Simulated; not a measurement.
## Gap series from Ni(100) / 4.75 Å vacuum / Ni(100)

The current across several gaps between the same faces, first Ni(100) / 4.75 Å vacuum / Ni(100).

Main program and level: unnamed code; plane-wave DFT, LDA, PAW files, collinear spin; density and current solved under bias between two reservoirs (Landauer), atoms on ideal sites; PAW set soft_1.

## (1) Starting point

The cell holds 28 atoms: 28 Ni. Its edges and angles: a = 2.492 Å, b = 2.492 Å, c = 64.562 Å, α = 90.0°, β = 90.0°, γ = 90.0°. It derives from Ni. Regions: left lead, 14 atoms (14 Ni); right lead, 14 atoms (14 Ni). Vacuum lies along c.

## (2) The sweep at 4.75 Å

The density is solved on a 8×8 mesh with one point along the slab's normal, since vacuum closes the cell; the transmission takes a finer 18×18 mesh, because tunnelling weighs small parts of the zone. The current is taken at 300 K, and the energy step of 0.036 eV resolves that Fermi function; the density is filled with the wider smearing of 0.1 eV, which the coarser mesh needs. The outer part of each lead acts as a reservoir.

l

File input.yaml:

```yaml
crystal:
  lattice:
    - [2.4918442969, 0.0, 0.0]
    - [0.0, 2.4918442969, 0.0]
    - [0.0, 0.0, 64.562]
  atoms:
    - { symbol: Ni, position: [0.0, 0.0, 0.1084229113], spin: 1.0 }
    - { symbol: Ni, position: [0.5, 0.5, 0.135714507], spin: 1.0 }
    - { symbol: Ni, position: [0.0, 0.0, 0.1630061027], spin: 1.0 }
    - { symbol: Ni, position: [0.5, 0.5, 0.1902976983], spin: 1.0 }
    - { symbol: Ni, position: [0.0, 0.0, 0.217589294], spin: 1.0 }
    - { symbol: Ni, position: [0.5, 0.5, 0.2448808897], spin: 1.0 }
    - { symbol: Ni, position: [0.0, 0.0, 0.2721724854], spin: 1.0 }
    - { symbol: Ni, position: [0.5, 0.5, 0.299464081], spin: 1.0 }
    - { symbol: Ni, position: [0.0, 0.0, 0.3267556767], spin: 1.0 }
    - { symbol: Ni, position: [0.5, 0.5, 0.3540472724], spin: 1.0 }
    - { symbol: Ni, position: [0.0, 0.0, 0.3813388681], spin: 1.0 }
    - { symbol: Ni, position: [0.5, 0.5, 0.4086304637], spin: 1.0 }
    - { symbol: Ni, position: [0.0, 0.0, 0.4359220594], spin: 1.0 }
    - { symbol: Ni, position: [0.5, 0.5, 0.4632136551], spin: 1.0 }
    - { symbol: Ni, position: [0.5, 0.5, 0.5367863449], spin: 1.0 }
    - { symbol: Ni, position: [0.0, 0.0, 0.5640779406], spin: 1.0 }
    - { symbol: Ni, position: [0.5, 0.5, 0.5913695363], spin: 1.0 }
    - { symbol: Ni, position: [0.0, 0.0, 0.6186611319], spin: 1.0 }
    - { symbol: Ni, position: [0.5, 0.5, 0.6459527276], spin: 1.0 }
    - { symbol: Ni, position: [0.0, 0.0, 0.6732443233], spin: 1.0 }
    - { symbol: Ni, position: [0.5, 0.5, 0.700535919], spin: 1.0 }
    - { symbol: Ni, position: [0.0, 0.0, 0.7278275146], spin: 1.0 }
    - { symbol: Ni, position: [0.5, 0.5, 0.7551191103], spin: 1.0 }
    - { symbol: Ni, position: [0.0, 0.0, 0.782410706], spin: 1.0 }
    - { symbol: Ni, position: [0.5, 0.5, 0.8097023017], spin: 1.0 }
    - { symbol: Ni, position: [0.0, 0.0, 0.8369938973], spin: 1.0 }
    - { symbol: Ni, position: [0.5, 0.5, 0.864285493], spin: 1.0 }
    - { symbol: Ni, position: [0.0, 0.0, 0.8915770887], spin: 1.0 }
magnetization:
  spin_polarized: true
kpoints:
  mp_grid: { grid: [8, 8, 1] }
hamiltonian:
  xc: lda
  pseudopotentials: { kind: paw, paw: { folder: soft_1 }, xc_functional: pbe }
scf:
  occupations: { method: fermi_dirac, width: 0.1 }
  max_iter: 80
output:
  current_voltage:
    leads: [[6, 8], [20, 22]]
    bias: [0.6]
    kmesh: [18, 18]
    de: 0.036
    electrode_ends: [13, 14]
  write_potential: true
  write_density: true
  volumetric_format: npy
  elf: true
```

The run is started by

```sh
$ dft run input.yaml --threads 4 --pin off --max-ram 15360MiB --backend cpu --events-out ev --progress --plain --runs-dir out
```

Numbers of over 12 decimals in the logs are rounded to 6 here.

Log:

```text
Engine: dft, aarch64-unknown-linux-gnu
Pseudopotentials: kind: paw
Pseudopotential: Ni, paw, valence charge 18, recommended cutoff 420 eV (normal), soft_1/Ni.paw
Functional definition: SPW92
  exchange = slater_x
  correlation = pw_c
Crystal: 28 atoms, lattice volume = 400.884 Å³
Basis set: ecut = 420 eV, 7783 PW (Γ)
Bands: 320, of which v1, the nominal top of the filled ones, is band 252 counted from 1 (251 counted from 0)
Symmetry: 16 space group operations
Space group: P4/mmm (ITA 123), of the structure as read, at distance tolerance 7.4e-5 Å
Magnetic group: BNS 123.339 (UNI 999), of the structure as read, at distance tolerance 7.4e-5 Å
k-points: 15 of 64
Non-local potential: Ni, projectors of the file, l = 0: 3, l = 1: 2, l = 2: 3, l = 3: 1
PAW form: soft (Blöchl's): semilocal exchange-correlation on the pseudo side does not see the compensation charge
PAW frozen core: Ni, regenerated for the run's functional, and the local potential with it (the file was generated under x = pbe(κ = 0.804, μ = 0.219515), c = pbe(β = 0.066725))
PAW one-centre angular grid: Ni, 590 points (default); XC on 64 Gauss nodes
Initial density: superposition of atomic densities (neutral atoms: chi_scale 0, normalization atom)
Starting moments: Σ|m| = 28 μB on 28 of 28 sites
Initial wavefunctions: pseudopotential atomic-orbital guess
Functional: x = slater, c = lda
SCF iter   1: F=—  HF=-161631.227382 eV  |F-HF|=—  |Δ(HF+E_count)|=         —  Δρ=5.38e-2 (↑5.38e-2 ↓3.94e-2)  dr2=4.33e1  dr2_m=1.27e0  M=22.027 μB ∫|m|=23.226 μB  β_m=0.30  ethr=3.10e-3  ⟨swp⟩=6.3  Hψ=37284  notcnv=0  defer=604
Mixer restart at iter 1: flushing history
preconditioner: auto → LDOS  [metal: Δε(μ)=0.004 eV  Ē_g=8.512 eV  σ=0.100 eV  W_gap=0.01  n_scr=166 (ndim 8)  ℏωp=31.0 eV  f_vac=0.212  D(μ)=49.03/eV (n_scr^D=672)]
spin=Collinear: LDOS preconditioning applied to the charge; magnetization (m = ρ↑ − ρ↓) channel mixes plain (no charge-response kernel on spin).
SCF iter   2: F=—  HF=-161628.328352 eV  |F-HF|=—  |Δ(HF+E_count)|=    2.90e0  Δρ=2.37e-2 (↑9.17e-3 ↓2.37e-2)  dr2=2.22e0  dr2_m=5.40e-1  M=20.901 μB ∫|m|=22.261 μB  β_m=0.29  ethr=3.10e-3  ⟨swp⟩=2.2  Hψ=15632  notcnv=0  defer=1171
SCF iter   3: F=—  HF=-161636.374620 eV  |F-HF|=—  |Δ(HF+E_count)|=    8.05e0  Δρ=1.34e-2 (↑8.74e-3 ↓1.34e-2)  dr2=3.72e-1  dr2_m=3.93e-1  M=20.552 μB ∫|m|=21.999 μB  β_m=0.47  ethr=4.40e-4  ⟨swp⟩=2.5  Hψ=15861  notcnv=0  defer=1200
SCF iter   4: F=—  HF=-161646.292231 eV  |F-HF|=—  |Δ(HF+E_count)|=    9.92e0  Δρ=1.47e-2 (↑4.81e-3 ↓1.47e-2)  dr2=8.04e-1  dr2_m=2.67e-1  M=19.318 μB ∫|m|=20.950 μB  β_m=0.56  ethr=7.38e-5  ⟨swp⟩=2.4  Hψ=18666  notcnv=0  defer=1206
SCF iter   5: F=—  HF=-161649.475264 eV  |F-HF|=—  |Δ(HF+E_count)|=    3.18e0  Δρ=9.89e-3 (↑6.44e-3 ↓9.89e-3)  dr2=1.28e0  dr2_m=5.68e-2  M=18.421 μB ∫|m|=20.124 μB  β_m=0.59  ethr=7.38e-5  ⟨swp⟩=2.3  Hψ=18739  notcnv=0  defer=1229
SCF iter   6: F=—  HF=-161648.952398 eV  |F-HF|=—  |Δ(HF+E_count)|=   5.23e-1  Δρ=4.66e-3 (↑4.24e-3 ↓4.66e-3)  dr2=2.98e-1  dr2_m=8.39e-3  M=17.640 μB ∫|m|=19.473 μB  β_m=0.55  ethr=7.38e-5  ⟨swp⟩=2.9  Hψ=19720  notcnv=0  defer=1247
SCF iter   7: F=—  HF=-161649.473874 eV  |F-HF|=—  |Δ(HF+E_count)|=   5.21e-1  Δρ=1.43e-3 (↑1.21e-3 ↓1.43e-3)  dr2=5.31e-2  dr2_m=1.46e-3  M=18.069 μB ∫|m|=19.815 μB  β_m=0.47  ethr=5.91e-5  ⟨swp⟩=2.0  Hψ=15431  notcnv=0  defer=1251
SCF iter   8: F=—  HF=-161649.493065 eV  |F-HF|=—  |Δ(HF+E_count)|=   1.92e-2  Δρ=7.58e-4 (↑6.05e-4 ↓7.58e-4)  dr2=5.19e-3  dr2_m=7.08e-4  M=18.149 μB ∫|m|=19.877 μB  β_m=0.55  ethr=1.05e-5  ⟨swp⟩=2.0  Hψ=12705  notcnv=0  defer=1251
SCF iter   9: F=—  HF=-161649.499338 eV  |F-HF|=—  |Δ(HF+E_count)|=   6.27e-3  Δρ=4.32e-4 (↑4.32e-4 ↓3.76e-4)  dr2=1.97e-3  dr2_m=1.50e-4  M=18.180 μB ∫|m|=19.897 μB  β_m=0.53  ethr=1.03e-6  ⟨swp⟩=2.5  Hψ=16961  notcnv=0  defer=1251
[...]
SCF iter  39: F=-161649.500548 eV  HF=-161649.500548 eV  |F-HF|=1.25e-9  |Δ(HF+E_count)|=  5.24e-10  Δρ=2.62e-7 (↑3.82e-8 ↓2.62e-7)  dr2=1.75e-9  dr2_m=4.63e-11  M=18.205 μB ∫|m|=19.914 μB  β_m=1.00  ethr=1.00e-12  ⟨swp⟩=1.2  Hψ=19767  notcnv=0  κ⁻¹=6.9e-6(r=8)
iter 40 met the thresholds in force, and the SCF goes on: an eigenvalue changes by 6.48 meV, over its tolerance of 1.00 meV (output.eigenvalues, Limitations)
SCF iter  40: F=-161649.500548 eV  HF=-161649.500548 eV  |F-HF|=3.49e-9  |Δ(HF+E_count)|=  5.82e-11  Δρ=2.61e-7 (↑3.62e-8 ↓2.61e-7)  dr2=1.83e-9  dr2_m=4.68e-11  M=18.205 μB ∫|m|=19.914 μB  β_m=1.00  ethr=1.00e-12  ⟨swp⟩=1.3  Hψ=19893  notcnv=0  κ⁻¹=4.1e-5(r=8)
iter 41 met the thresholds in force, and the SCF goes on: an eigenvalue changes by 8.48 meV, over its tolerance of 1.00 meV (output.eigenvalues, Limitations)
SCF iter  41: F=-161649.500548 eV  HF=-161649.500548 eV  |F-HF|=2.53e-9  |Δ(HF+E_count)|=  1.75e-10  Δρ=2.56e-7 (↑3.59e-8 ↓2.56e-7)  dr2=2.08e-9  dr2_m=4.48e-11  M=18.205 μB ∫|m|=19.914 μB  β_m=1.00  ethr=1.00e-12  ⟨swp⟩=1.3  Hψ=19989  notcnv=0  κ⁻¹=5.6e-5(r=8)
iter 42 met the thresholds in force, and the SCF goes on: an eigenvalue changes by 9.08 meV, over its tolerance of 1.00 meV (output.eigenvalues, Limitations)
SCF iter  42: F=-161649.500548 eV  HF=-161649.500548 eV  |F-HF|=2.76e-9  |Δ(HF+E_count)|=  5.82e-10  Δρ=2.49e-7 (↑3.52e-8 ↓2.49e-7)  dr2=2.15e-9  dr2_m=4.21e-11  M=18.205 μB ∫|m|=19.914 μB  ethr=1.00e-12  ⟨swp⟩=1.2  Hψ=19842  notcnv=0
Mixer restart at iter 42: flushing history
iter 43 has the input of iteration 30 again, and its energy change is against the last iteration that had it
SCF iter  43: F=-161649.500548 eV  HF=-161649.500548 eV  |F-HF|=1.83e-9  |Δ(HF+E_count)|=  2.91e-11  Δρ=3.14e-7 (↑4.70e-8 ↓3.14e-7)  dr2=1.35e-9  dr2_m=6.63e-11  M=18.205 μB ∫|m|=19.914 μB  ethr=1.00e-12  ⟨swp⟩=1.3  Hψ=18613  notcnv=0
WARN: iteration 43: there is no memory in which an SCF minimises its free energy, or in which one mixes in the place of another whose close was not accepted (`scf.algorithm`, `scf.convergence.dm_fallback`, `scf.lower_state_search`): it takes a memory limit of about 17.82 GiB, over the 14.40 GiB that it is held to. This SCF ends though an eigenvalue still changes (`output.eigenvalues`); the run can end on another stat [...]
SCF 1 converged in 43 iterations: F = -161649.500548 eV  dr2 = 1.35e-9
  greatest PAW one-centre occupation: 1.002 electrons in one spin orbital (limit 2), on the Ni atom at site 27 (counted from 0), in its partial waves of l = 1
bias +0 V, iteration  1: dr2 1.54e-1 eV, mean Fermi level 12.0623 eV
bias +0 V, iteration  2: dr2 4.60e-2 eV, mean Fermi level 12.0634 eV
bias +0 V, iteration  3: dr2 5.07e-3 eV, mean Fermi level 12.0592 eV
bias +0 V, iteration  4: dr2 2.68e-2 eV, mean Fermi level 12.0669 eV
bias +0 V, iteration  5: dr2 1.50e-2 eV, mean Fermi level 12.0598 eV
bias +0 V, iteration  6: dr2 1.24e-3 eV, mean Fermi level 12.0640 eV
bias +0 V, iteration  7: dr2 5.45e-4 eV, mean Fermi level 12.0624 eV
bias +0 V, iteration  8: dr2 1.51e-3 eV, mean Fermi level 12.0631 eV
bias +0 V, iteration  9: dr2 3.87e-4 eV, mean Fermi level 12.0614 eV
bias +0 V, iteration 10: dr2 5.81e-4 eV, mean Fermi level 12.0622 eV
bias +0 V, iteration 11: dr2 1.89e-4 eV, mean Fermi level 12.0618 eV
bias +0 V, iteration 12: dr2 3.84e-5 eV, mean Fermi level 12.0620 eV
bias +0 V, iteration 13: dr2 1.74e-5 eV, mean Fermi level 12.0619 eV
bias +0 V, iteration 14: dr2 5.62e-6 eV, mean Fermi level 12.0619 eV
bias +0 V, iteration 15: dr2 3.86e-6 eV, mean Fermi level 12.0618 eV
bias +0 V, iteration 16: dr2 4.40e-6 eV, mean Fermi level 12.0618 eV
bias +0 V, iteration 17: dr2 1.47e-6 eV, mean Fermi level 12.0618 eV
bias +0 V, iteration 18: dr2 1.88e-7 eV, mean Fermi level 12.0619 eV
bias +0 V, iteration 19: dr2 1.84e-7 eV, mean Fermi level 12.0619 eV
bias +0 V, iteration 20: dr2 2.19e-7 eV, mean Fermi level 12.0619 eV
bias +0 V, iteration 21: dr2 3.59e-8 eV, mean Fermi level 12.0619 eV
bias +0.6 V, iteration  1: dr2 5.41e3 eV, mean Fermi level 12.0745 eV
bias +0.6 V, iteration  2: dr2 3.15e3 eV, mean Fermi level 12.0547 eV
bias +0.6 V, iteration  3: dr2 3.32e0 eV, mean Fermi level 12.1498 eV
bias +0.6 V, iteration  4: dr2 2.49e2 eV, mean Fermi level 11.9823 eV
bias +0.6 V, iteration  5: dr2 6.90e1 eV, mean Fermi level 12.2214 eV
bias +0.6 V, iteration  6: dr2 3.01e-1 eV, mean Fermi level 12.0597 eV
bias +0.6 V, iteration  7: dr2 2.06e-1 eV, mean Fermi level 12.0437 eV
bias +0.6 V, iteration  8: dr2 2.62e-1 eV, mean Fermi level 12.0739 eV
bias +0.6 V, iteration  9: dr2 1.02e-1 eV, mean Fermi level 12.0603 eV
bias +0.6 V, iteration 10: dr2 6.80e-2 eV, mean Fermi level 12.0687 eV
bias +0.6 V, iteration 11: dr2 4.00e-2 eV, mean Fermi level 12.0580 eV
bias +0.6 V, iteration 12: dr2 1.21e-2 eV, mean Fermi level 12.0631 eV
bias +0.6 V, iteration 13: dr2 2.62e-3 eV, mean Fermi level 12.0617 eV
bias +0.6 V, iteration 14: dr2 1.19e-3 eV, mean Fermi level 12.0627 eV
bias +0.6 V, iteration 15: dr2 9.44e-4 eV, mean Fermi level 12.0626 eV
bias +0.6 V, iteration 16: dr2 7.64e-4 eV, mean Fermi level 12.0616 eV
bias +0.6 V, iteration 17: dr2 2.43e-4 eV, mean Fermi level 12.0621 eV
bias +0.6 V, iteration 18: dr2 1.41e-4 eV, mean Fermi level 12.0620 eV
bias +0.6 V, iteration 19: dr2 4.09e-5 eV, mean Fermi level 12.0620 eV
bias +0.6 V, iteration 20: dr2 1.61e-4 eV, mean Fermi level 12.0618 eV
bias +0.6 V, iteration 21: dr2 1.78e-5 eV, mean Fermi level 12.0619 eV
bias +0.6 V, iteration 22: dr2 1.32e-5 eV, mean Fermi level 12.0619 eV
bias +0.6 V, iteration 23: dr2 1.67e-5 eV, mean Fermi level 12.0619 eV
bias +0.6 V, iteration 24: dr2 1.17e-5 eV, mean Fermi level 12.0619 eV
bias +0.6 V, iteration 25: dr2 1.40e-5 eV, mean Fermi level 12.0619 eV
bias +0.6 V, iteration 26: dr2 8.07e-7 eV, mean Fermi level 12.0619 eV
bias +0.6 V, iteration 27: dr2 2.60e-6 eV, mean Fermi level 12.0619 eV
bias +0.6 V, iteration 28: dr2 7.07e-7 eV, mean Fermi level 12.0619 eV
bias +0.6 V, iteration 29: dr2 3.09e-7 eV, mean Fermi level 12.0619 eV
bias +0.6 V, iteration 30: dr2 1.55e-7 eV, mean Fermi level 12.0619 eV
bias +0.6 V, iteration 31: dr2 6.10e-8 eV, mean Fermi level 12.0619 eV
transmission: 330 of 3300 steps passed
transmission: 660 of 3300 steps passed
[...]
transmission: 3300 of 3300 steps passed
WARN: The output density's exchange-correlation potential varies sharply where the density is thin. Do not read a vacuum level from v_tot or v_xc, or from such a field of the output density. On a cell that repeats whose density bears no net charge and no dipole along the vacuum's axis use v_es (v_loc + v_h of the components); under efield.dipole_correction with no amplitude use v_es + v_field, which holds any externa [...]
SCF converged after 43 iterations
Magnetization: 18.2046 μB (261.1023 up, 242.8977 down)
Absolute magnetization: 19.9320 μB (∫|ρ↑−ρ↓|, with the PAW one-centre terms)
Spin contamination: 0.1538 ħ² per cell (⟨S²⟩ above its minimum at these occupations)
Per-site moments (μB) at R_I (Å): [(0.758311, 1.027886), (0.685849, 1.027886), (0.667267, 1.027886), (0.650650, 1.027886), (0.660095, 1.027886), (0.658625, 1.027886), (0.657772, 1.027886), (0.657860, 1.027886), (0.658609, 1.027886), (0.660036, 1.027886), (0.650796, 1.027886), (0.666803, 1.027886), (0.686059, 1.027886), (0.759754, 1.027886), (0.759754, 1.027886), (0.686059, 1.027886), (0.666803, 1.027886), (0.650796, 1.027886), (0.660036, 1.027886), (0.658609, 1.027886), (0.657860, 1.027886), (0.657772, 1.027886), (0.658625, 1.027886), (0.660095, 1.027886), (0.650650, 1.027886), (0.667267, 1.027886), (0.685849, 1.027886), (0.758311, 1.027886)]
Free energy (F): -161649.500548 eV
Harris-Foulkes:  -161649.500548 eV  (|F-HF|=1.83e-9)
Internal energy: -161647.858331 eV  (E = F + TS)
E sigma→0 (E₀):  -161648.679439 eV
Entropy (-TS):   -1.642217 eV (-58.651 meV/atom)
Fermi energy:    12.059909 eV
--- Per-component energies (eV) ---
  E_band       = -10877.933720
  E_kinetic    = 9501.568208
  E_local      = -1250758.337996  (includes V_loc(G=0)·N_el)
  E_nonlocal   = -3129.303573
  E_hartree    = 627157.150094
  E_xc         = -3129.355856
  E_vxc        = -4058.974938  (∫ρ·V_xc dr)
  E_paw        = -44515.080748  (= ΣΔE_a)
  E_vpaw       = -16747.207674  (= ΣTr[D̂ρ^β])
  E_aug_tail   = 0.025935  (compensation charges beyond the density's cutoff)
  E_ewald      = 503213.320210
  E_core_change = 12.155394  (= ΣΔE_core)
  E_smearing   = -1.642217  (= −TS)
  E_closure    = 0.000000  (closes the sum)
  Σ components = -161649.500548   (vs F -161649.500548, Δ=0.00e0)
--- Band table (eV; the first three rows and the last of 30) ---
  k-point 0 ↑: bands = [... 248 lower, 11.3409, 11.3409, 11.4085, 11.4085, 11.4317, 11.4627, 11.4627, 11.4828, ... 64 higher]
  k-point 1 ↑: bands = [... 248 lower, 11.2834, 11.2834, 11.2950, 11.2950, 11.3667, 11.3667, 11.3728, 11.3839, ... 64 higher]
  k-point 2 ↑: bands = [... 248 lower, 11.2374, 11.2449, 11.3445, 11.3446, 11.4324, 11.4324, 11.4473, 11.4473, ... 64 higher]
  k-point 14 ↓: bands = [... 248 lower, 12.7264, 12.7264, 12.7270, 12.7270, 14.6560, 14.6560, 14.6571, 14.6571, ... 64 higher]
--- Current–voltage curve ---
  leads      : [6, 8] from 7.00 to 29.91 and [20, 22] from 34.66 to 57.56 Å, reservoirs outside 21.58 and 42.99
  electrodes : end at 29.91 and 34.66 Å
  density    : 341 bands, filled at a thermal energy of 1.000e-1 eV; current at 300 K
  bias (V)   current (A)   every other point   every other energy   edges, levels   drop (V)   electrons moved   misfit (meV)   iterations
        +0      0.0000e0            0.0000e0             0.0000e0        0.0000e0     +0.000            0.00e0           12.0   21
      +0.6     3.7748e-6           3.6764e-6            3.7465e-6       6.1605e-8     +0.587           8.25e-3           13.6   31
  At 0 V the conductance is 6.7143e-6 S, 1.0813e14 S/m².
```

Run time: 54 min. Hardware: 4 threads of Arm Neoverse V1, shared host; peak memory 7.1 GiB.

In the SCF lines HF is the Harris–Foulkes energy and dr2 the Hartree energy of the density residual, in eV; the loop may stop once dr2 is under the threshold and the program's other checks hold. Hψ counts applications of the Hamiltonian.

This step gave:

```
free energy                               : -161649.5005 eV
energy at zero smearing                   : -161648.6794 eV
Fermi energy                              : 12.06 eV
magnetization                             : 18.20 μB
absolute magnetization                    : 19.93 μB
conductance at 0 V                        : 1.08e14 S/m²
conductance at 0 V per cell               : 0.08666 G₀
current at 0.6 V                          : 3.77e-6 A
voltage drop at 0.6 V                     : 0.5869 V
cell area                                 : 6.209 Å²
I/V at the lowest positive bias, per cell : 0.08120 G₀
```

Cell area 6.209 Å². Table of current through one cell by bias:

```tsv
bias (V)	I (μA)	current ampere up (μA)	current_ampere down (μA)
0.000	0	0	0
0.600	3.77	1.38	2.39
```

Curves for up to five of the biases; the window between the two Fermi levels is ±V/2. The transmission per spin, zone mean, spin up by energy, zero at the mean Fermi level; read off at these points:

```tsv
energy (eV)	0 V	0.6 V
-0.576	-	0.0641
-0.540	-	0.0643
-0.504	-	0.0789
-0.468	-	0.0725
-0.432	-	0.0607
-0.396	-	0.0551
-0.360	-	0.0566
-0.324	-	0.0578
-0.288	0.0514	0.0572
-0.252	0.0529	0.0558
-0.216	0.0521	0.0558
-0.180	0.0531	0.0556
-0.144	0.0534	0.0555
-0.108	0.0542	0.0560
-0.072	0.0549	0.0562
-0.036	0.0558	0.0552
0.000	0.0569	0.0577
0.036	0.0578	0.0587
0.072	0.0589	0.0597
0.108	0.0601	0.0605
0.144	0.0614	0.0621
0.180	0.0629	0.0634
0.216	0.0643	0.0646
0.252	0.0659	0.0659
0.288	0.0675	0.0661
0.324	-	0.0688
0.360	-	0.0702
0.396	-	0.0718
0.432	-	0.0739
0.468	-	0.0733
0.504	-	0.0769
0.540	-	0.0788
0.576	-	0.0808
```

Curves for up to five of the biases; the window between the two Fermi levels is ±V/2. Table of transmission per spin, zone mean, spin down by energy, zero at the mean Fermi level; read off at these points:

```tsv
energy (eV)	0 V	0.6 V
-0.576	-	0.104
-0.540	-	0.0746
-0.504	-	0.0878
-0.468	-	0.0989
-0.432	-	0.0916
-0.360	-	0.113
-0.324	-	0.105
-0.288	0.216	0.120
-0.252	0.192	0.133
-0.216	0.174	0.116
-0.180	0.146	0.150
-0.144	0.144	0.125
-0.108	0.158	0.118
-0.072	0.127	0.109
-0.036	0.113	0.109
0.000	0.124	0.110
0.036	0.117	0.0946
0.072	0.101	0.0914
0.108	0.0995	0.0848
0.144	0.0777	0.0841
0.180	0.0732	0.0869
0.216	0.0732	0.0859
0.252	0.0726	0.0789
0.288	0.0720	0.0774
0.324	-	0.0786
0.360	-	0.0786
0.432	-	0.0695
0.468	-	0.0720
0.504	-	0.0743
0.540	-	0.0752
0.576	-	0.0754
```

The open channels of the leads at 0 V, zone mean by energy, zero at the Fermi level:

```tsv
energy (eV)	channels left up	channels_left down	channels right up	channels_right down
-0.288	0.781	2.07	0.781	2.07
-0.252	0.719	1.98	0.719	1.98
-0.216	0.719	1.94	0.719	1.94
-0.180	0.719	1.83	0.719	1.83
-0.144	0.769	1.85	0.769	1.85
-0.108	0.769	2.02	0.769	2.02
-0.072	0.769	2.28	0.769	2.28
-0.036	0.769	2.27	0.769	2.27
0.000	0.769	2.19	0.769	2.19
0.036	0.769	2.32	0.769	2.32
0.072	0.781	2.40	0.781	2.40
0.108	0.781	2.14	0.781	2.14
0.144	0.781	2.06	0.781	2.06
0.180	0.781	1.74	0.781	1.74
0.216	0.830	1.45	0.830	1.45
0.252	0.830	1.26	0.830	1.26
0.288	0.818	1.15	0.818	1.15
```

Table of Hartree potential energy less that at 0 V, planar mean, 0.6 V by z:

z (Å), Hartree potential energy less that at 0 V, planar mean, 0.6 V (eV) and a bar from the least value:
```
      2.5      0.138 ######################
      5.0      0.269 ############################
      7.5      0.300 ##############################
     10.0      0.300 ##############################
     12.5      0.299 ##############################
     15.0      0.296 ##############################
     17.5      0.297 ##############################
     20.0      0.292 ##############################
     22.5      0.295 ##############################
     25.0      0.293 ##############################
     27.5      0.288 #############################
     30.0      0.295 ##############################
     32.5     -0.051 ############
     35.0     -0.293 
     37.5     -0.291 
     40.0     -0.296 
     42.5     -0.291 
     45.0     -0.295 
     47.5     -0.294 
     50.0     -0.296 
     52.5     -0.299 
     55.0     -0.299 
     57.5     -0.301 
     60.0     -0.247 ###
     62.5     -0.113 #########
```

(Continued in part 2 of 2.)

[Logs are printed without paths, hosts, clocks, repeated set-up lines and the standing remarks that a program may print on its own settings, such as how far it seeks lower states.]

[Hosts, paths, dates, database ids (printed as entryN), source tags and the programs' standing remarks are cut or masked in the printed files.]
